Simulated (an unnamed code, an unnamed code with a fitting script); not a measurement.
# Mesh, cutoff and frequencies in RPA: ZnSe (Stilleite)

Wanted: convergence and cost of the RPA correlation energy of ZnSe (Stilleite).

Main program and level: unnamed code; EXX+RPA on LDA, plane waves, norm-conserving pseudopotentials.

In doubt: RPA on norm-conserving files with a d shell is listed as unsure, so the values of those runs are not to be relied on.

### Step 1. Set-up

Symmetry: F-43m, No. 216, cubic system. Conventional cell: a = 5.668 Å, b = 5.668 Å, c = 5.668 Å, α = 90.00°, β = 90.00°, γ = 90.00°. Nearest to Zn lie 4 Se at 2.45 Å. Nearest to Se lie 4 Zn at 2.45 Å. Farther neighbours and most contacts between anions are not listed.

The cell and positions come from the Crystallography Open Database and are kept as given unless a step says otherwise. The program's search for lower electronic states was switched off, so nothing shows that the state found is the lowest.

### Step 2. Base settings, 3×3×3 mesh, cutoffs to 160 eV, 209 empty bands

The RPA correlation energy is summed at several response cutoffs, since it converges slowly from above.

Contents of input.yaml:

```yaml
crystal:
  lattice:
    - [0.0, 2.8338, 2.8338]
    - [2.8338, 0.0, 2.8338]
    - [2.8338, 2.8338, 0.0]
  atoms:
    - { symbol: Zn, position: [0.0, 0.0, 0.0] }
    - { symbol: Se, position: [0.75, 0.75, 0.75] }
kpoints:
  mp_grid: { grid: [3, 3, 3] }
hamiltonian:
  xc: lda
  pseudopotentials: { kind: nc, xc_functional: pbe }
scf:
  occupations: { method: fixed }
  lower_state_search: "off"
  convergence: { dr2_threshold: 1.0e-09 }
output:
  rpa_energy:
    ecut_chi_ladder: [96, 112, 128, 144, 160]
    long_wavelength: optical_limit
    n_empty_bands: 209
basis:
  ecutwfc: 1170.089609
  xc_grid: 3
```

Run with:

```console
$ dft run input.yaml --threads 8 --pin off --max-ram 18432MiB --backend cpu --events-out ev --progress --plain --runs-dir out
```

The log of the run:

```text
Engine: dft, aarch64-unknown-linux-gnu
Pseudopotentials: kind: nc
Pseudopotential: Zn, nc, valence charge 20, recommended cutoff 1142.878222 eV (normal), Zn.nc.paw
Pseudopotential: Se, nc, valence charge 16, recommended cutoff 1170.089609 eV (normal), Se.nc.paw
Functional definition: SPW92
  exchange = slater_x
  correlation = pw_c
Crystal: 2 atoms, lattice volume = 45.513 Å³
Basis set: ecut = 1170.089609 eV, 4111 PW (Γ), exchange–correlation on 135×135×135 points (27 copies of the dense FFT grid, shifted against one another)
Bands: 22, of which v1, the nominal top of the filled ones, is band 18 counted from 1 (17 counted from 0)
Symmetry: 24 space group operations
Space group: F-43m (ITA 216), of the structure as read, at distance tolerance 3.6e-5 Å
k-points: 4 of 27 (time reversal used)
Non-local potential: Zn, projectors of the file, l = 0: 2, l = 1: 2, l = 2: 2, l = 3: 1
Non-local potential: Se, projectors of the file, l = 0: 2, l = 1: 2, l = 2: 2
Initial density: superposition of atomic densities (chi_scale 0.1, normalization cell, long waves kept (reshape's long-wave potential 0.00 eV rms))
Initial wavefunctions: pseudopotential atomic-orbital guess
Functional: x = slater, c = lda
SCF iter   1: F=—  HF=-8970.423823 eV  |F-HF|=—  |Δ(HF+E_count)|=         —  Δρ=7.97e-2  dr2=2.37e0  ethr=3.10e-3  ⟨swp⟩=5.0  Hψ=348  notcnv=0  defer=5
preconditioner: auto → none  [insulator: Δε(μ)=0.630 eV  Ē_g=12.927 eV  n_scr=14 (ndim 8)  ℏωp=23.4 eV  f_vac=0.130  ε∞_Penn≈4.3]
SCF iter   2: F=—  HF=-8969.567245 eV  |F-HF|=—  |Δ(HF+E_count)|=   8.57e-1  Δρ=3.12e-2  dr2=2.85e-1  ethr=3.10e-3  ⟨swp⟩=3.0  Hψ=261  notcnv=0  defer=4
SCF iter   3: F=—  HF=-8969.478295 eV  |F-HF|=—  |Δ(HF+E_count)|=   8.90e-2  Δρ=1.04e-2  dr2=2.53e-2  ethr=7.91e-4  ⟨swp⟩=3.0  Hψ=166  notcnv=0  defer=5
SCF iter   4: F=—  HF=-8969.469183 eV  |F-HF|=—  |Δ(HF+E_count)|=   9.11e-3  Δρ=2.59e-3  dr2=1.18e-3  ethr=7.02e-5  ⟨swp⟩=3.0  Hψ=179  notcnv=0  defer=5
SCF iter   5: F=—  HF=-8969.468768 eV  |F-HF|=—  |Δ(HF+E_count)|=   4.15e-4  Δρ=6.95e-4  dr2=3.92e-5  ethr=3.28e-6  ⟨swp⟩=2.8  Hψ=168  notcnv=0  defer=5
SCF iter   6: F=—  HF=-8969.468759 eV  |F-HF|=—  |Δ(HF+E_count)|=   9.65e-6  Δρ=7.05e-5  dr2=1.24e-6  ethr=1.09e-7  ⟨swp⟩=2.0  Hψ=132  notcnv=0  defer=5
SCF iter   7: F=—  HF=-8969.468758 eV  |F-HF|=—  |Δ(HF+E_count)|=   3.07e-7  Δρ=1.01e-5  dr2=2.36e-8  ethr=3.43e-9  ⟨swp⟩=2.0  Hψ=113  notcnv=0  defer=3
SCF iter   8: F=-8969.468758 eV  HF=-8969.468758 eV  |F-HF|=3.02e-10  |Δ(HF+E_count)|=   5.49e-9  Δρ=1.13e-6  dr2=4.12e-10  ethr=2.78e-12  ⟨swp⟩=4.8  Hψ=429  notcnv=0
SCF 1 converged in 8 iterations: F = -8969.468758 eV  dr2 = 4.12e-10
NSCF: frozen V_eff on 4 k-points
EXX+RPA screening: q 1/4 (q-point 4)
EXX+RPA screening: q 2/4
EXX+RPA screening: q 3/4
EXX+RPA screening: q 4/4 (q-point 1)
NSCF: frozen V_eff on 1 k-points
NSCF: frozen V_eff on 1 k-points
[...]
SCF converged after 8 iterations
Free energy (F): -8969.468758 eV
Harris-Foulkes:  -8969.468758 eV  (|F-HF|=3.02e-10)
Internal energy: -8969.468758 eV  (E = F + TS)
E sigma→0 (E₀):  -8969.468758 eV
Fermi energy:    8.114008 eV
--- Per-component energies (eV) ---
  E_band       = -1000.925059
  E_kinetic    = 4621.934392
  E_local      = -8712.335677  (includes V_loc(G=0)·N_el)
  E_nonlocal   = -2543.919522
  E_hartree    = 3387.886830
  E_xc         = -1250.256643
  E_vxc        = -1142.378992  (∫ρ·V_xc dr)
  E_ewald      = -4472.778139
  E_smearing   = -0.000000  (= −TS)
  E_closure    = -0.000000  (closes the sum)
  Σ components = -8969.468758   (vs F -8969.468758, Δ=0.00e0)
--- Band table (eV) ---
  k-point 0: bands = [... 14 lower, 1.9090, 8.1140, 8.1140, 8.1140, 9.0126, 13.7550, 13.7550, 13.7550]
  k-point 1: bands = [... 14 lower, 1.9159, 3.9442, 7.4163, 7.4163, 10.4898, 14.4509, 14.4509, 15.4387]
  k-point 2: bands = [... 14 lower, 1.9460, 4.2189, 6.3375, 6.3375, 11.3185, 11.8071, 16.8305, 17.2147]
  k-point 3: bands = [... 14 lower, 2.1390, 3.2984, 4.9030, 6.5575, 11.7362, 14.2441, 16.3347, 16.4740]
--- EXX+RPA: 3×3×3 mesh (4 irreducible q, 35/108 k–q pairs), 227 bands' worth read of 232 solved (the sum completed by the states above those read; Γ's head and wings end at those read), 18 occupied, 14 to 16 frequency nodes, the response taken to reach 1201.2 eV, pair-density box ratio 4, q→0 included in E_x (Coulomb truncated on the Wigner–Seitz cell) and E_c (k·p head, wings) ---
  smallest occupied→empty transition 8.986e-1 eV, smallest direct gap 8.986e-1 eV
  indirect gap at most 8.986e-1 eV, over 4 k-points of the mesh
  q→0 term of E_c: -0.373 eV. Its linear part alone, which the term's logarithm partly gives back, by the exact frequency integral: -0.664 eV, with the singular values of its first-order overlaps capped at one, above which no states can give them; of that, -0.081 eV (12.2 %) stands at the cap, where the true value lies between nought and that figure. Uncapped it would be -0.890 eV. The k-point off which, with its ima [...]
  bands read: the sum over 227 bands ends inside a degenerate multiplet in 1 slot, whose members it reads at an even weight; the widest, k=1: bands 227 to 228 (counted from 1) at 1/2 each
  E_x                     =      -733.100011 eV
  E_xc[n_v+n_c], E_xc[n_v] =     -1250.256645, -813.094529 eV (parent functional, the pass's orbitals; any nonlocal part keeps n_c)
  E_c ladder  E_cut^χ (eV)   ⟨N_G⟩      E_cut^sphere (eV)      E_c (eV)
                   96.00       99.4             97.47        -28.623844
                  112.00      121.7            111.54        -31.300767
                  128.00      148.7            127.45        -34.006411
                  144.00      181.8            145.73        -36.744885
                  160.00      210.1            160.48        -38.668571
  E_c(E_cut→∞)            =       -47.178432 ± 0.872653 eV  (E_cut^-3/2 fit over 5 rungs)
  S(q), 3 of 3 wave vectors   |q| (1/Å)       S_0(q)   S_0 (bands read)   S_RPA(q)   (top rung; structure_factors; the frequency nodes sum S_0 to within 8.3e-7)
    ( 0.0000,  0.0000,  0.3333)    0.64006     0.053419           0.049355   0.029603
    ( 0.0000,  0.3333,  0.3333)    0.73908     0.069660           0.064236   0.039565
    ( 0.0000,  0.3333, -0.3333)    1.04521     0.119116           0.108218   0.074522
  core–valence xc dropped  : E_EXX =     -8452.312124 eV   E_EXX+RPA =     -8499.490556 eV
  core–valence xc semilocal: E_EXX =     -8889.474240 eV   E_EXX+RPA =     -8936.652671 eV
```

Wall time 14 s (8 threads of Arm Neoverse V2, shared host); peak memory 1.4 GiB.

Numbers from this step:

```yaml
exact_exchange_energy: -733.1000 eV
rpa_correlation_energy: -47.18 eV
```

Extrapolated from these cutoffs, the correlation energy is -23.59 eV per atom (fit error 0.44); such a limit moves with the range of cutoffs.

RPA ladder, by row:

| response cutoff (eV) | mean plane waves | sphere-equivalent cutoff (eV) | correlation energy (eV) |
| --- | --- | --- | --- |
| 96 | 99.44 | 97.47 | -28.62 |
| 112 | 121.7 | 111.5 | -31.3 |
| 128 | 148.7 | 127.5 | -34.01 |
| 144 | 181.8 | 145.7 | -36.74 |
| 160 | 210.1 | 160.5 | -38.67 |

### Step 3. Base settings, 3×3×3 mesh, cutoffs to 160 eV, 219 empty bands, volume +5 %

The cell differs from the one that the last finished run ended in (a 4.008 → 4.073 Å, b 4.008 → 4.073 Å, c 4.008 → 4.073 Å).

input.yaml, the sections that differ from step 2:

```yaml
crystal:
  lattice:
    - [0.0, 2.8802639959, 2.8802639959]
    - [2.8802639959, 0.0, 2.8802639959]
    - [2.8802639959, 2.8802639959, 0.0]
  atoms:
    - { symbol: Zn, position: [0.0, 0.0, 0.0] }
    - { symbol: Se, position: [0.75, 0.75, 0.75] }
output:
  rpa_energy:
    ecut_chi_ladder: [96, 112, 128, 144, 160]
    long_wavelength: optical_limit
    n_empty_bands: 219
# kpoints, hamiltonian, scf, basis: as in step 2
```

The log of the run:

```text
[...]
Crystal: 2 atoms, lattice volume = 47.789 Å³
Basis set: ecut = 1170.089609 eV, 4285 PW (Γ), exchange–correlation on 144×144×144 points (27 copies of the dense FFT grid, shifted against one another)
Bands: 22, of which v1, the nominal top of the filled ones, is band 18 counted from 1 (17 counted from 0)
Symmetry: 24 space group operations
[...]
k-points: 4 of 27 (time reversal used)
[...]
E_c(E_cut→∞)            =       -46.792704 ± 0.939560 eV  (E_cut^-3/2 fit over 5 rungs)
[...]
( 0.0000,  0.0000,  0.3333)    0.62973     0.052652           0.048733   0.029092
    ( 0.0000,  0.3333,  0.3333)    0.72715     0.068680           0.063450   0.038898
    ( 0.0000,  0.3333, -0.3333)    1.02835     0.117330           0.106821   0.073252
  core–valence xc dropped  : E_EXX =     -8452.316852 eV   E_EXX+RPA =     -8499.109556 eV
  core–valence xc semilocal: E_EXX =     -8889.471830 eV   E_EXX+RPA =     -8936.264534 eV
[key lines of the parts left out:]
SCF converged after 8 iterations
Free energy (F): -8969.403905 eV
Fermi energy:    7.387133 eV
```

Elapsed: 15 s, on 8 threads; peak memory 1.4 GiB.

Numbers from this step:

| Quantity | Value |
| --- | --- |
| exact exchange energy | -732.5409 eV |
| RPA correlation energy | -46.79 eV |

Extrapolated from these cutoffs, the correlation energy is -23.40 eV per atom (fit error 0.47); such a limit moves with the range of cutoffs.

RPA ladder, by row:

| response cutoff (eV) | mean plane waves | sphere-equivalent cutoff (eV) | correlation energy (eV) |
| --- | --- | --- | --- |
| 96 | 101.2 | 95.47 | -28.16 |
| 112 | 128.9 | 112.1 | -31.35 |
| 128 | 158.5 | 128.7 | -34.13 |
| 144 | 186.3 | 143.4 | -36.34 |
| 160 | 220.8 | 160.6 | -38.61 |

### Step 4. Response cutoff, 3×3×3 mesh, cutoffs to 90 eV, 88 empty bands

input.yaml, the sections that differ from step 3:

```yaml
crystal:
  lattice:
    - [0.0, 2.8338, 2.8338]
    - [2.8338, 0.0, 2.8338]
    - [2.8338, 2.8338, 0.0]
  atoms:
    - { symbol: Zn, position: [0.0, 0.0, 0.0] }
    - { symbol: Se, position: [0.75, 0.75, 0.75] }
output:
  rpa_energy:
    ecut_chi_ladder: [54, 63, 72, 81, 90]
    long_wavelength: optical_limit
    n_empty_bands: 88
# kpoints, hamiltonian, scf, basis: as in step 3
```

The log of the run:

```text
[...]
Crystal: 2 atoms, lattice volume = 45.513 Å³
Basis set: ecut = 1170.089609 eV, 4111 PW (Γ), exchange–correlation on 135×135×135 points (27 copies of the dense FFT grid, shifted against one another)
Bands: 22, of which v1, the nominal top of the filled ones, is band 18 counted from 1 (17 counted from 0)
Symmetry: 24 space group operations
[...]
k-points: 4 of 27 (time reversal used)
[...]
E_c(E_cut→∞)            =       -33.756928 ± 1.110308 eV  (E_cut^-3/2 fit over 5 rungs)
[...]
( 0.0000,  0.0000,  0.3333)    0.64006     0.053419           0.045312   0.029821
    ( 0.0000,  0.3333,  0.3333)    0.73908     0.069660           0.058852   0.039922
    ( 0.0000,  0.3333, -0.3333)    1.04521     0.119116           0.097537   0.075173
  core–valence xc dropped  : E_EXX =     -8452.312124 eV   E_EXX+RPA =     -8486.069052 eV
  core–valence xc semilocal: E_EXX =     -8889.474240 eV   E_EXX+RPA =     -8923.231167 eV
[key lines of the parts left out:]
SCF converged after 8 iterations
Free energy (F): -8969.468758 eV
Fermi energy:    8.114008 eV
```

Run time: 5.8 s. Hardware: 8 threads; peak memory 0.66 GiB.

Numbers from this step:

* exact exchange energy: -733.1000 eV
* RPA correlation energy: -33.76 eV

Extrapolated from these cutoffs, the correlation energy is -16.88 eV per atom (fit error 0.56); such a limit moves with the range of cutoffs.

### Step 5. Response cutoff, 3×3×3 mesh, cutoffs to 90 eV, 92 empty bands, volume +5 %

input.yaml, the sections that differ from step 4:

```yaml
crystal:
  lattice:
    - [0.0, 2.8802639959, 2.8802639959]
    - [2.8802639959, 0.0, 2.8802639959]
    - [2.8802639959, 2.8802639959, 0.0]
  atoms:
    - { symbol: Zn, position: [0.0, 0.0, 0.0] }
    - { symbol: Se, position: [0.75, 0.75, 0.75] }
output:
  rpa_energy:
    ecut_chi_ladder: [54, 63, 72, 81, 90]
    long_wavelength: optical_limit
    n_empty_bands: 92
# kpoints, hamiltonian, scf, basis: as in step 4
```

The log of the run:

```text
[...]
Crystal: 2 atoms, lattice volume = 47.789 Å³
Basis set: ecut = 1170.089609 eV, 4285 PW (Γ), exchange–correlation on 144×144×144 points (27 copies of the dense FFT grid, shifted against one another)
Bands: 22, of which v1, the nominal top of the filled ones, is band 18 counted from 1 (17 counted from 0)
Symmetry: 24 space group operations
[...]
k-points: 4 of 27 (time reversal used)
[...]
E_c(E_cut→∞)            =       -33.990502 ± 0.870167 eV  (E_cut^-3/2 fit over 5 rungs)
[...]
( 0.0000,  0.0000,  0.3333)    0.62973     0.052652           0.044781   0.029322
    ( 0.0000,  0.3333,  0.3333)    0.72715     0.068680           0.058188   0.039260
    ( 0.0000,  0.3333, -0.3333)    1.02835     0.117330           0.096382   0.073900
  core–valence xc dropped  : E_EXX =     -8452.316852 eV   E_EXX+RPA =     -8486.307354 eV
  core–valence xc semilocal: E_EXX =     -8889.471830 eV   E_EXX+RPA =     -8923.462332 eV
[key lines of the parts left out:]
SCF converged after 8 iterations
Free energy (F): -8969.403905 eV
Fermi energy:    7.387133 eV
```

Wall time 6 s (8 threads); peak memory 0.7 GiB.

Numbers from this step:

| Property | Result |
| --- | --- |
| exact exchange energy | -732.5409 eV |
| RPA correlation energy | -33.99 eV |

Extrapolated from these cutoffs, the correlation energy is -17.00 eV per atom (fit error 0.44); such a limit moves with the range of cutoffs.

### Step 6. Response cutoff, 3×3×3 mesh, cutoffs to 240 eV, 384 empty bands

input.yaml, the sections that differ from step 5:

```yaml
crystal:
  lattice:
    - [0.0, 2.8338, 2.8338]
    - [2.8338, 0.0, 2.8338]
    - [2.8338, 2.8338, 0.0]
  atoms:
    - { symbol: Zn, position: [0.0, 0.0, 0.0] }
    - { symbol: Se, position: [0.75, 0.75, 0.75] }
output:
  rpa_energy:
    ecut_chi_ladder: [144, 168, 192, 216, 240]
    long_wavelength: optical_limit
    n_empty_bands: 384
# kpoints, hamiltonian, scf, basis: as in step 5
```

The log of the run:

```text
[...]
Crystal: 2 atoms, lattice volume = 45.513 Å³
Basis set: ecut = 1170.089609 eV, 4111 PW (Γ), exchange–correlation on 135×135×135 points (27 copies of the dense FFT grid, shifted against one another)
Bands: 22, of which v1, the nominal top of the filled ones, is band 18 counted from 1 (17 counted from 0)
Symmetry: 24 space group operations
[...]
k-points: 4 of 27 (time reversal used)
[...]
E_c(E_cut→∞)            =       -54.220254 ± 0.615312 eV  (E_cut^-3/2 fit over 5 rungs)
[...]
( 0.0000,  0.0000,  0.3333)    0.64006     0.053419           0.051555   0.029535
    ( 0.0000,  0.3333,  0.3333)    0.73908     0.069660           0.067167   0.039487
    ( 0.0000,  0.3333, -0.3333)    1.04521     0.119116           0.114080   0.074351
  core–valence xc dropped  : E_EXX =     -8452.312124 eV   E_EXX+RPA =     -8506.532378 eV
  core–valence xc semilocal: E_EXX =     -8889.474240 eV   E_EXX+RPA =     -8943.694493 eV
[key lines of the parts left out:]
SCF converged after 8 iterations
Free energy (F): -8969.468758 eV
Fermi energy:    8.114008 eV
```

Wall time 35 s (8 threads); peak memory 2.6 GiB.

This step gave:

```yaml
exact_exchange_energy: -733.1000 eV
rpa_correlation_energy: -54.2203 eV
```

Extrapolated from these cutoffs, the correlation energy is -27.11 eV per atom (fit error 0.31); such a limit moves with the range of cutoffs.

### Step 7. Response cutoff, 3×3×3 mesh, cutoffs to 240 eV, 403 empty bands, volume +5 %

input.yaml, the sections that differ from step 6:

```yaml
crystal:
  lattice:
    - [0.0, 2.8802639959, 2.8802639959]
    - [2.8802639959, 0.0, 2.8802639959]
    - [2.8802639959, 2.8802639959, 0.0]
  atoms:
    - { symbol: Zn, position: [0.0, 0.0, 0.0] }
    - { symbol: Se, position: [0.75, 0.75, 0.75] }
output:
  rpa_energy:
    ecut_chi_ladder: [144, 168, 192, 216, 240]
    long_wavelength: optical_limit
    n_empty_bands: 403
# kpoints, hamiltonian, scf, basis: as in step 6
```

The log of the run:

```text
[...]
Crystal: 2 atoms, lattice volume = 47.789 Å³
Basis set: ecut = 1170.089609 eV, 4285 PW (Γ), exchange–correlation on 144×144×144 points (27 copies of the dense FFT grid, shifted against one another)
Bands: 22, of which v1, the nominal top of the filled ones, is band 18 counted from 1 (17 counted from 0)
Symmetry: 24 space group operations
[...]
k-points: 4 of 27 (time reversal used)
[...]
E_c(E_cut→∞)            =       -54.054994 ± 0.648214 eV  (E_cut^-3/2 fit over 5 rungs)
[...]
( 0.0000,  0.0000,  0.3333)    0.62973     0.052652           0.050834   0.029027
    ( 0.0000,  0.3333,  0.3333)    0.72715     0.068680           0.066250   0.038812
    ( 0.0000,  0.3333, -0.3333)    1.02835     0.117330           0.112424   0.073071
  core–valence xc dropped  : E_EXX =     -8452.316852 eV   E_EXX+RPA =     -8506.371846 eV
  core–valence xc semilocal: E_EXX =     -8889.471830 eV   E_EXX+RPA =     -8943.526824 eV
[key lines of the parts left out:]
SCF converged after 8 iterations
Free energy (F): -8969.403905 eV
Fermi energy:    7.387133 eV
```

Run time: 38 s. Hardware: 8 threads; peak memory 2.9 GiB; 4.3 min of CPU time.

Numbers from this step:

| Quantity | Value |
| --- | --- |
| exact exchange energy | -732.5409 eV |
| RPA correlation energy | -54.0550 eV |

Extrapolated from these cutoffs, the correlation energy is -27.03 eV per atom (fit error 0.32); such a limit moves with the range of cutoffs.

### Step 8. Bands, 3×3×3 mesh, cutoffs to 160 eV, 18 empty bands

input.yaml, the sections that differ from step 7:

```yaml
crystal:
  lattice:
    - [0.0, 2.8338, 2.8338]
    - [2.8338, 0.0, 2.8338]
    - [2.8338, 2.8338, 0.0]
  atoms:
    - { symbol: Zn, position: [0.0, 0.0, 0.0] }
    - { symbol: Se, position: [0.75, 0.75, 0.75] }
output:
  rpa_energy:
    ecut_chi_ladder: [96, 112, 128, 144, 160]
    long_wavelength: optical_limit
    n_empty_bands: 18
# kpoints, hamiltonian, scf, basis: as in step 7
```

The log of the run:

```text
[...]
Crystal: 2 atoms, lattice volume = 45.513 Å³
Basis set: ecut = 1170.089609 eV, 4111 PW (Γ), exchange–correlation on 135×135×135 points (27 copies of the dense FFT grid, shifted against one another)
Bands: 22, of which v1, the nominal top of the filled ones, is band 18 counted from 1 (17 counted from 0)
Symmetry: 24 space group operations
[...]
k-points: 4 of 27 (time reversal used)
[...]
E_c(E_cut→∞)            =       -47.497987 ± 0.874231 eV  (E_cut^-3/2 fit over 5 rungs)
[...]
( 0.0000,  0.0000,  0.3333)    0.64006     0.053419           0.038496   0.029593
    ( 0.0000,  0.3333,  0.3333)    0.73908     0.069660           0.049780   0.039553
    ( 0.0000,  0.3333, -0.3333)    1.04521     0.119116           0.079445   0.074502
  core–valence xc dropped  : E_EXX =     -8452.312124 eV   E_EXX+RPA =     -8499.810111 eV
  core–valence xc semilocal: E_EXX =     -8889.474240 eV   E_EXX+RPA =     -8936.972226 eV
[key lines of the parts left out:]
SCF converged after 8 iterations
Free energy (F): -8969.468758 eV
Fermi energy:    8.114008 eV
```

It took 5.3 s on 8 threads; peak memory 0.46 GiB; 29 s of CPU time.

This step gave:

| Item | Value |
| --- | --- |
| exact exchange energy | -733.1000 eV |
| RPA correlation energy | -47.50 eV |

Extrapolated from these cutoffs, the correlation energy is -23.75 eV per atom (fit error 0.44); such a limit moves with the range of cutoffs.

(Continued in part 2 of 4.)

[Paths, hosts, dates, memory and timing lines, banners, echoed tables and standing remarks are left out of the program output.]

[Logs are printed without paths, hosts, clocks, repeated set-up lines and the standing remarks that a program may print on its own settings, such as how far it seeks lower states.]

[Runs of the session that timed out or met a known fault of the program may be left out.]

[Hosts, paths, dates, database ids (printed as entryN), source tags and the programs' standing remarks are cut or masked in the printed files.]
